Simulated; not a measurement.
**1T-PdS2 monolayer in a perpendicular field**

Wanted: the out-of-plane response of the 1T-PdS2 monolayer. A positive field points along +c.

Method: plane-wave DFT, PBE-D3(BJ), built-in PAW.

## Step 1: The structure

The cell holds 3 atoms: 2 S and 1 Pd. Cell: a = 3.550 Å, b = 3.550 Å, c = 35.378 Å, α = 90.0°, β = 90.0°, γ = 120.0°. Vacuum lies along c.

## Step 2: Relaxation

The starting cell is a guess, so the in-plane lattice and the atoms are relaxed first, with the slab cut off from its images along the normal.

File input.yaml:

```yaml
crystal:
  lattice:
    - [3.55, 0.0, 0.0]
    - [-1.775, 3.0743901834, 0.0]
    - [0.0, 0.0, 35.378263221]
  atoms:
    - { symbol: S, position: [0.6666666667, 0.3333333333, 0.4692146671] }
    - { symbol: Pd, position: [0.0, 0.0, 0.5] }
    - { symbol: S, position: [0.3333333333, 0.6666666667, 0.5307853329] }
  periodic: [true, true, false]
kpoints:
  mp_grid: { grid: [12, 12, 1] }
hamiltonian:
  xc: pbe
  dispersion: d3bj
scf:
  occupations: { method: fermi_dirac, width: 0.05 }
  convergence: { dr2_threshold: 1.0e-09 }
relax:
  f_tol: 0.004
  max_steps: 90
  cell: {}
output:
  write_potential: true
  write_density: true
  volumetric_format: npy
```

Command:

```console
$ dft run input.yaml --threads 2 --pin off --max-ram 3072MiB --backend cpu --events-out ev --progress --plain --runs-dir out
```

Numbers of over 12 decimals in the logs are rounded to 6 here.

What it wrote:

```text
Warning: relax.cell: scf.convergence.dr2_threshold = 1e-9 eV is looser than the 2.02278880489e-10 eV advised for a relaxation that steers and ends on the stress (1e-10 eV for each atom of the cell: 3, times the square of relax.cell.stress_2d_tol = 0.05 N/m over 12.2 Å (the atoms' height at the walk's start and 5 Å past either face), 4.106e-2 GPa, over a crystal's default 0.05). What an SCF threshold leaves in a stress goes as its square root, and in the free energy as the threshold itself, and one threshold admits the most on a small cell: [figures from the program's tests cut] Set scf.convergence.dr2_threshold to 2.02278880489e-10 eV or tighter. [rest of the remark cut]
Engine: dft, x86_64-unknown-linux-gnu
Pseudopotentials: kind: paw
Pseudopotential: S, paw, valence charge 6, recommended cutoff 420 eV (normal), S.paw
Pseudopotential: Pd, paw, valence charge 18, recommended cutoff 420 eV (normal), Pd.paw
Functional definition: PBE
  parameter kappa = 0.804
  parameter beta = 0.066725
  exchange = pbe_x(kappa = kappa, mu = beta*pi^2/3)
  correlation = pbe_c(beta = beta)
Crystal: 3 atoms, lattice volume = 386.121 Å³
Basis set: ecut = 420 eV, 7457 PW (Γ), exchange–correlation on 48×48×480 points (8 copies of the dense FFT grid, shifted against one another)
Bands: 19, of which v1, the nominal top of the filled ones, is band 15 counted from 1 (14 counted from 0)
Symmetry: 12 space group operations
Space group: P-3m1 (ITA 164), of the structure as read, at distance tolerance 7.3e-5 Å
k-points: 19 of 144
Non-local potential: S, projectors of the file, l = 0: 2, l = 1: 2, l = 2: 2
Non-local potential: Pd, projectors of the file, l = 0: 2, l = 1: 2, l = 2: 2, l = 3: 1
PAW form: soft (Blöchl's): semilocal exchange-correlation on the pseudo side does not see the compensation charge
PAW one-centre angular grid: S, 110 points (default); XC on 64 Gauss nodes
PAW one-centre angular grid: Pd, 590 points (default); XC on 64 Gauss nodes
Initial density: superposition of atomic densities (neutral atoms: chi_scale 0, normalization atom), corrected by the library's trained network
Initial wavefunctions: pseudopotential atomic-orbital guess
Functional: x = pbe(κ = 0.804, μ = 0.219515), c = pbe(β = 0.066725)
SCF iter   1: F=—  HF=-8778.041146 eV  |F-HF|=—  |Δ(HF+E_count)|=         —  Δρ=1.90e-3  dr2=1.11e-2  ethr=1.77e-3  ⟨swp⟩=16.1  Hψ=3777  notcnv=0
preconditioner: auto → Resta (q_TF=auto, 1.782 Å⁻¹)  ε∞=1.9  [insulator: Δε(μ)=1.081 eV  Ē_g=9.473 eV  σ=0.050 eV  W_gap=1.00  n_scr=20 (ndim 8)  ℏωp=8.9 eV  f_vac=0.826  D(μ)=0.00/eV (n_scr^D=0)  ε∞_Penn≈1.9  vacuum switching on, ρ_ref=6.5e-3 e/Å³]
SCF iter   2: F=—  HF=-8778.039985 eV  |F-HF|=—  |Δ(HF+E_count)|=   1.16e-3  Δρ=1.02e-3  dr2=3.23e-3  ethr=3.71e-5  ⟨swp⟩=3.4  Hψ=1034  notcnv=0
SCF iter   3: F=—  HF=-8778.040298 eV  |F-HF|=—  |Δ(HF+E_count)|=   3.13e-4  Δρ=8.25e-4  dr2=3.67e-3  ethr=1.08e-5  ⟨swp⟩=3.6  Hψ=878  notcnv=0
SCF iter   4: F=—  HF=-8778.039770 eV  |F-HF|=—  |Δ(HF+E_count)|=   5.28e-4  Δρ=9.40e-5  dr2=4.10e-5  ethr=1.08e-5  ⟨swp⟩=2.6  Hψ=612  notcnv=0
SCF iter   5: F=—  HF=-8778.039729 eV  |F-HF|=—  |Δ(HF+E_count)|=   4.13e-5  Δρ=6.21e-5  dr2=1.30e-5  ethr=1.37e-7  ⟨swp⟩=3.2  Hψ=832  notcnv=0
SCF iter   6: F=—  HF=-8778.039731 eV  |F-HF|=—  |Δ(HF+E_count)|=   1.88e-6  Δρ=2.67e-5  dr2=2.00e-6  ethr=4.34e-8  ⟨swp⟩=2.9  Hψ=741  notcnv=0
SCF iter   7: F=—  HF=-8778.039776 eV  |F-HF|=—  |Δ(HF+E_count)|=   4.50e-5  Δρ=9.41e-6  dr2=3.50e-7  ethr=6.66e-9  ⟨swp⟩=2.7  Hψ=751  notcnv=0
SCF iter   8: F=—  HF=-8778.039776 eV  |F-HF|=—  |Δ(HF+E_count)|=   6.36e-8  Δρ=3.19e-6  dr2=2.84e-8  ethr=1.17e-9  ⟨swp⟩=3.2  Hψ=704  notcnv=0
SCF iter   9: F=-8778.039776 eV  HF=-8778.039776 eV  |F-HF|=8.09e-10  |Δ(HF+E_count)|=   3.30e-9  Δρ=2.67e-7  dr2=2.65e-10  ethr=3.33e-12  ⟨swp⟩=11.0  Hψ=3547  notcnv=0
SCF 1 converged in 9 iterations: F = -8778.039776 eV  dr2 = 2.65e-10
  greatest PAW one-centre occupation: 0.999 electrons in one spin orbital (limit 2), on the Pd atom at site 1 (counted from 0), in its partial waves of l = 0
relax step   1: F+E_penalty+E_count = -8778.03977558 eV  Δ(F+E_penalty+E_count) = +0.000e0 eV  max|allowed force component| = 1.722e0 eV/Å  Δτ_max = 0.0000 Å  P = +4.775 N/m  Ω = 386.121 Å³  fix = [c, alpha, beta]  reactions: c +0.000 N/m  (9 SCF iters, accepted)
Crystal: 3 atoms, lattice volume = 379.732 Å³
Basis set: ecut = 420 eV, 7349 PW (Γ), exchange–correlation on 48×48×480 points (8 copies of the dense FFT grid, shifted against one another)
Initial density: handed on by an earlier stage of this run
Initial wavefunctions: those handed on with the density
iter 1 solved again at ethr=1.04e-4 eV; its pass at ethr=3.10e-3 eV (dr2=3.12e-2 eV) is discarded
SCF iter   1: F=—  HF=-8778.296077 eV  |F-HF|=—  |Δ(HF+E_count)|=         —  Δρ=4.67e-3  dr2=2.93e-2  ethr=1.04e-4  ⟨swp⟩=3.2  Hψ=3253  notcnv=0
preconditioner: auto → Resta (q_TF=auto, 1.787 Å⁻¹)  ε∞=2.0  [insulator: Δε(μ)=1.248 eV  Ē_g=9.030 eV  σ=0.050 eV  W_gap=1.00  n_scr=20 (ndim 8)  ℏωp=8.9 eV  f_vac=0.818  D(μ)=0.00/eV (n_scr^D=0)  ε∞_Penn≈2.0  vacuum switching on, ρ_ref=5.9e-3 e/Å³]
SCF iter   2: F=—  HF=-8778.291413 eV  |F-HF|=—  |Δ(HF+E_count)|=   4.66e-3  Δρ=2.27e-3  dr2=7.13e-3  ethr=9.76e-5  ⟨swp⟩=1.5  Hψ=432  notcnv=0
SCF iter   3: F=—  HF=-8778.291957 eV  |F-HF|=—  |Δ(HF+E_count)|=   5.44e-4  Δρ=9.24e-4  dr2=4.57e-3  ethr=2.38e-5  ⟨swp⟩=2.9  Hψ=785  notcnv=0
SCF iter   4: F=—  HF=-8778.291269 eV  |F-HF|=—  |Δ(HF+E_count)|=   6.88e-4  Δρ=3.00e-4  dr2=2.87e-4  ethr=1.52e-5  ⟨swp⟩=2.8  Hψ=572  notcnv=0
SCF iter   5: F=—  HF=-8778.291257 eV  |F-HF|=—  |Δ(HF+E_count)|=   1.18e-5  Δρ=1.52e-4  dr2=7.43e-5  ethr=9.58e-7  ⟨swp⟩=3.0  Hψ=765  notcnv=0
SCF iter   6: F=—  HF=-8778.291123 eV  |F-HF|=—  |Δ(HF+E_count)|=   1.35e-4  Δρ=5.83e-5  dr2=9.44e-6  ethr=2.48e-7  ⟨swp⟩=2.8  Hψ=673  notcnv=0
SCF iter   7: F=—  HF=-8778.291112 eV  |F-HF|=—  |Δ(HF+E_count)|=   1.03e-5  Δρ=5.13e-6  dr2=1.52e-7  ethr=3.15e-8  ⟨swp⟩=3.0  Hψ=758  notcnv=0
SCF iter   8: F=—  HF=-8778.291162 eV  |F-HF|=—  |Δ(HF+E_count)|=   4.99e-5  Δρ=2.21e-6  dr2=1.99e-8  ethr=5.06e-10  ⟨swp⟩=3.6  Hψ=832  notcnv=0
SCF iter   9: F=—  HF=-8778.291162 eV  |F-HF|=—  |Δ(HF+E_count)|=   3.04e-9  Δρ=6.99e-7  dr2=1.20e-9  ethr=6.63e-11  ⟨swp⟩=2.8  Hψ=683  notcnv=0
SCF iter  10: F=-8778.291162 eV  HF=-8778.291162 eV  |F-HF|=8.91e-11  |Δ(HF+E_count)|=  2.40e-10  Δρ=6.72e-8  dr2=7.78e-12  ethr=3.33e-12  ⟨swp⟩=11.4  Hψ=2746  notcnv=0
SCF 2 converged in 10 iterations: F = -8778.291162 eV  dr2 = 7.78e-12
relax step   2: F+E_penalty+E_count = -8778.29116211 eV  Δ(F+E_penalty+E_count) = -2.514e-1 eV  max|allowed force component| = 3.668e-2 eV/Å  Δτ_max = 0.1601 Å  P = -0.109 N/m  Ω = 379.732 Å³  energy of the carried Pulay correction = +1.932e-4 eV  fix = [c, alpha, beta]  reactions: c -0.000 N/m  (10 SCF iters, accepted)
Crystal: 3 atoms, lattice volume = 378.378 Å³
Basis set: ecut = 420 eV, 7337 PW (Γ), exchange–correlation on 48×48×480 points (8 copies of the dense FFT grid, shifted against one another)
iter 1 solved again at ethr=8.84e-7 eV; its pass at ethr=3.10e-3 eV (dr2=2.65e-4 eV) is discarded
SCF iter   1: F=—  HF=-8778.291786 eV  |F-HF|=—  |Δ(HF+E_count)|=         —  Δρ=3.11e-4  dr2=3.22e-4  ethr=8.84e-7  ⟨swp⟩=3.7  Hψ=2958  notcnv=0
preconditioner: auto → Resta (q_TF=auto, 1.788 Å⁻¹)  ε∞=2.0  [insulator: Δε(μ)=1.236 eV  Ē_g=9.028 eV  σ=0.050 eV  W_gap=1.00  n_scr=20 (ndim 8)  ℏωp=9.0 eV  f_vac=0.818  D(μ)=0.00/eV (n_scr^D=0)  ε∞_Penn≈2.0  vacuum switching on, ρ_ref=5.9e-3 e/Å³]
SCF iter   2: F=—  HF=-8778.291795 eV  |F-HF|=—  |Δ(HF+E_count)|=   9.16e-6  Δρ=2.86e-4  dr2=3.79e-4  ethr=8.84e-7  ⟨swp⟩=2.5  Hψ=622  notcnv=0
SCF iter   3: F=—  HF=-8778.291736 eV  |F-HF|=—  |Δ(HF+E_count)|=   5.88e-5  Δρ=1.09e-4  dr2=2.11e-5  ethr=8.84e-7  ⟨swp⟩=3.4  Hψ=704  notcnv=0
SCF iter   4: F=—  HF=-8778.291627 eV  |F-HF|=—  |Δ(HF+E_count)|=   1.09e-4  Δρ=1.68e-5  dr2=6.89e-7  ethr=7.03e-8  ⟨swp⟩=2.6  Hψ=628  notcnv=0
SCF iter   5: F=—  HF=-8778.291670 eV  |F-HF|=—  |Δ(HF+E_count)|=   4.24e-5  Δρ=4.76e-6  dr2=6.70e-8  ethr=2.30e-9  ⟨swp⟩=3.4  Hψ=831  notcnv=0
SCF iter   6: F=—  HF=-8778.291670 eV  |F-HF|=—  |Δ(HF+E_count)|=   7.41e-9  Δρ=2.36e-6  dr2=1.72e-8  ethr=2.23e-10  ⟨swp⟩=2.6  Hψ=622  notcnv=0
SCF iter   7: F=-8778.291670 eV  HF=-8778.291670 eV  |F-HF|=5.00e-10  |Δ(HF+E_count)|=   3.10e-9  Δρ=4.08e-7  dr2=4.10e-10  ethr=3.33e-12  ⟨swp⟩=9.7  Hψ=3164  notcnv=0
SCF 3 converged in 7 iterations: F = -8778.291670 eV  dr2 = 4.10e-10
relax step   3: F+E_penalty+E_count = -8778.29166968 eV  Δ(F+E_penalty+E_count) = -5.076e-4 eV  max|allowed force component| = 3.381e-3 eV/Å  Δτ_max = 0.0073 Å  P = -0.076 N/m  Ω = 378.378 Å³  energy of the carried Pulay correction = +2.345e-4 eV  fix = [c, alpha, beta]  reactions: c -0.000 N/m  (7 SCF iters, accepted)
[...]
relax step   4: F+E_penalty+E_count = -8778.29171737 eV  Δ(F+E_penalty+E_count) = -4.769e-5 eV  max|allowed force component| = 3.148e-3 eV/Å  Δτ_max = 0.0013 Å  P = -0.019 N/m  Ω = 377.889 Å³  energy of the carried Pulay correction = +2.495e-4 eV  fix = [c, alpha, beta]  reactions: c -0.000 N/m  (6 SCF iters, accepted)
Initial wavefunctions: pseudopotential atomic-orbital guess (no wavefunctions were taken with the density)
iter 1 solved again at ethr=9.43e-7 eV; its pass at ethr=3.10e-3 eV (dr2=2.83e-4 eV) is discarded
SCF iter   1: F=—  HF=-8778.291562 eV  |F-HF|=—  |Δ(HF+E_count)|=         —  Δρ=1.38e-5  dr2=1.22e-7  ethr=9.43e-7  ⟨swp⟩=4.4  Hψ=4812  notcnv=0
eigensolver tolerance schedule: the retry pair's looser diagonalisation over-reported the residual by 2311.01 of it (diagonalisation noise at 2.37 of the residual, at the tolerance the schedule requests for it); recorded, not acted on — ethr = c·dr2/N_el stays at c = 1.0e-1
preconditioner: auto → Resta (q_TF=auto, 1.789 Å⁻¹)  ε∞=2.0  [insulator: Δε(μ)=1.229 eV  Ē_g=9.032 eV  σ=0.050 eV  W_gap=1.00  n_scr=20 (ndim 8)  ℏωp=9.0 eV  f_vac=0.818  D(μ)=0.00/eV (n_scr^D=0)  ε∞_Penn≈2.0  vacuum switching on, ρ_ref=5.9e-3 e/Å³]
SCF iter   2: F=—  HF=-8778.291498 eV  |F-HF|=—  |Δ(HF+E_count)|=   6.40e-5  Δρ=6.55e-6  dr2=2.60e-8  ethr=4.08e-10  ⟨swp⟩=5.4  Hψ=1290  notcnv=0
SCF iter   3: F=—  HF=-8778.291498 eV  |F-HF|=—  |Δ(HF+E_count)|=   1.93e-8  Δρ=1.00e-6  dr2=1.74e-9  ethr=8.67e-11  ⟨swp⟩=2.9  Hψ=839  notcnv=0
SCF iter   4: F=—  HF=-8778.291498 eV  |F-HF|=—  |Δ(HF+E_count)|=  7.24e-10  Δρ=6.31e-7  dr2=1.61e-9  ethr=3.33e-12  ⟨swp⟩=17.0  Hψ=3293  notcnv=0
SCF iter   5: F=-8778.291498 eV  HF=-8778.291498 eV  |F-HF|=4.93e-10  |Δ(HF+E_count)|=  1.82e-12  Δρ=2.15e-7  dr2=1.26e-10  ethr=3.33e-12  ⟨swp⟩=7.7  Hψ=2397  notcnv=0
SCF 5 converged in 5 iterations: F = -8778.291498 eV  dr2 = 1.26e-10
relax step   5: F+E_penalty+E_count = -8778.29149774 eV  Δ(F+E_penalty+E_count) = +2.196e-4 eV  max|allowed force component| = 3.023e-3 eV/Å  Δτ_max = 0.0000 Å  P = -0.020 N/m  Ω = 377.889 Å³  fix = [c, alpha, beta]  reactions: c -0.000 N/m  stress off target by 2.00e-2 N/m on what of the cell is left free  SCF on the basis re-selected at this cell (its energy is not comparable with the rows above)  (5 SCF iters)
basis re-selected at this cell: Δ(F+E_penalty+E_count) = +2.196e-4 eV, ΔP = -0.001 N/m vs the last step (what re-selecting the basis moved, of the pressure what is left beyond the Pulay correction that the steps carried, after the strain that the cell walked since its last selection, with what the two solves' SCF thresholds leave and, on support functions, any second-order correction that the steps lacked; it is no m [...]
SCF converged after 5 iterations
Free energy (F): -8778.291498 eV
Harris-Foulkes:  -8778.291498 eV  (|F-HF|=4.93e-10)
Internal energy: -8778.291497 eV  (E = F + TS)
E sigma→0 (E₀):  -8778.291497 eV
Entropy (-TS):   -0.000001 eV (-0.000 meV/atom)
Fermi energy:    -5.666718 eV
--- Per-component energies (eV) ---
  E_band       = -764.955128
  E_kinetic    = 723.058934
  E_local      = -61983.068199  (includes V_loc(G=0)·N_el)
  E_nonlocal   = 272.187144
  E_hartree    = 30472.193576
  E_xc         = -361.906830
  E_vxc        = -385.208977  (∫ρ·V_xc dr)
  E_paw        = -4948.824411  (= ΣΔE_a)
  E_vpaw       = -336.310243  (= ΣTr[D̂ρ^β])
  E_aug_tail   = 0.000213  (compensation charges beyond the density's cutoff)
  E_ewald      = 27048.856707
  E_disp       = -0.788632  (pairwise vdW)
  E_smearing   = -0.000001  (= −TS)
  E_closure    = -0.000000  (closes the sum)
  Σ components = -8778.291498   (vs F -8778.291498, Δ=0.00e0)
--- Forces (eV/Å), atoms counted from 1 ---
  atom   1  S     -0.00000000    -0.00000000     0.00302324
  atom   2  Pd     0.00000000     0.00000000     0.00000000
  atom   3  S      0.00000000     0.00000000    -0.00302324
  max |Σ_I F_I| component: 2.31e-18 eV/Å
--- 2D stress c σ (N/m, compression-positive) ---
       -0.019952      -0.000000       0.000000
       -0.000000      -0.019952       0.000000
        0.000000       0.000000      -0.000000
  P = ½ c Tr σ = -0.0200 N/m
--- Band table (eV; the first three rows and the last of 19) ---
  k-point 0: bands = [... 11 lower, -7.3059, -6.9332, -6.2891, -6.2891, -3.7124, -3.7124, -0.6950, -0.4371]
  k-point 1: bands = [... 11 lower, -7.4726, -6.8096, -6.3864, -6.2945, -4.0846, -3.8029, -0.5366, -0.3179]
  k-point 2: bands = [... 11 lower, -7.8694, -6.6212, -6.5238, -6.3809, -4.7980, -3.9720, -0.1478, -0.0049]
  k-point 18: bands = [... 11 lower, -8.9097, -8.4610, -7.3619, -7.3619, -4.7435, -4.7435, 1.4145, 2.6502]
  the weakly bound empty levels are not read free of the cell's end (no_gap_told)
--- Relaxed structure (4 steps of the walk, 4 accepted, 1 SCFs on fresh bases) ---
  F+E_penalty+E_count = -8778.29149774 eV   max|allowed force component| = 3.023e-3 eV/Å   (the final SCF, on the basis selected at the relaxed cell)
  cell:  # Å, volume = 377.8894 Å³
    - [3.511954, 0.0, 0]
    - [-1.755977, 3.041441, 0]
    - [0, 0, 35.378263221]
  atoms:
    - { symbol: S, position: [0.666667, 0.333333, 0.464445] }
    - { symbol: Pd, position: [0, 0, 0.500000] }
    - { symbol: S, position: [0.333333, 0.666667, 0.535555] }
```

The job ended after 34 s (2 threads of Intel Xeon at 2.70GHz, shared host; peak memory 0.62 GiB).

Relaxation path:

```
step  energy less that of the first step (eV)  largest force component (eV/Å)  volume (Å³)
   1                                   0.0000                          1.7217       386.12
   2                                  -0.2514                          0.0367       379.73
   3                                  -0.2519                          0.0034       378.38
   4                                  -0.2519                          0.0031       377.89
  5*                                  -0.2517                          0.0030       377.89
```

Relaxation steps marked * repeat the geometry before them on a plane-wave basis chosen anew for their cell, so energy and pressure can jump there.

The run keeps the 12 symmetry operations that it works with, so distortions that break them were not tested.

```
cell as run  before  after  change
      a (Å)   3.550  3.512  -1.1 %
      b (Å)   3.550  3.512  -1.1 %
```

The atoms that moved most (Å, along periodic axes as changes of fractional coordinates times the final cell, across vacuum about the mean position):

```
atom     dx     dy      dz  length
  S1  0.000  0.000  -0.169   0.169
  S3  0.000  0.000   0.169   0.169
```

The relaxed structure:

```xyz
3
Lattice="3.5120 0.0000 0.0000 -1.7560 3.0414 0.0000 0.0000 0.0000 35.3783" Properties=species:S:1:pos:R:3
S     1.7560    1.0138   16.4313
Pd    0.0000    0.0000   17.6891
S     0.0000    2.0276   18.9470
```

The lattice constant a goes from 3.550 to 3.512 Å.

(Continued in part 2 of 2.)

[Logs are printed without paths, hosts, clocks, repeated set-up lines and the standing remarks that a program may print on its own settings, such as how far it seeks lower states.]

[Hosts, paths, dates, database ids (printed as entryN), source tags and the programs' standing remarks are cut or masked in the printed files.]

[Maps of the electrostatic potential energy from the program leave out the sawtooth potential of an applied field or a dipole correction, so their vacuum need not be flat; planar profiles and work functions include it.]
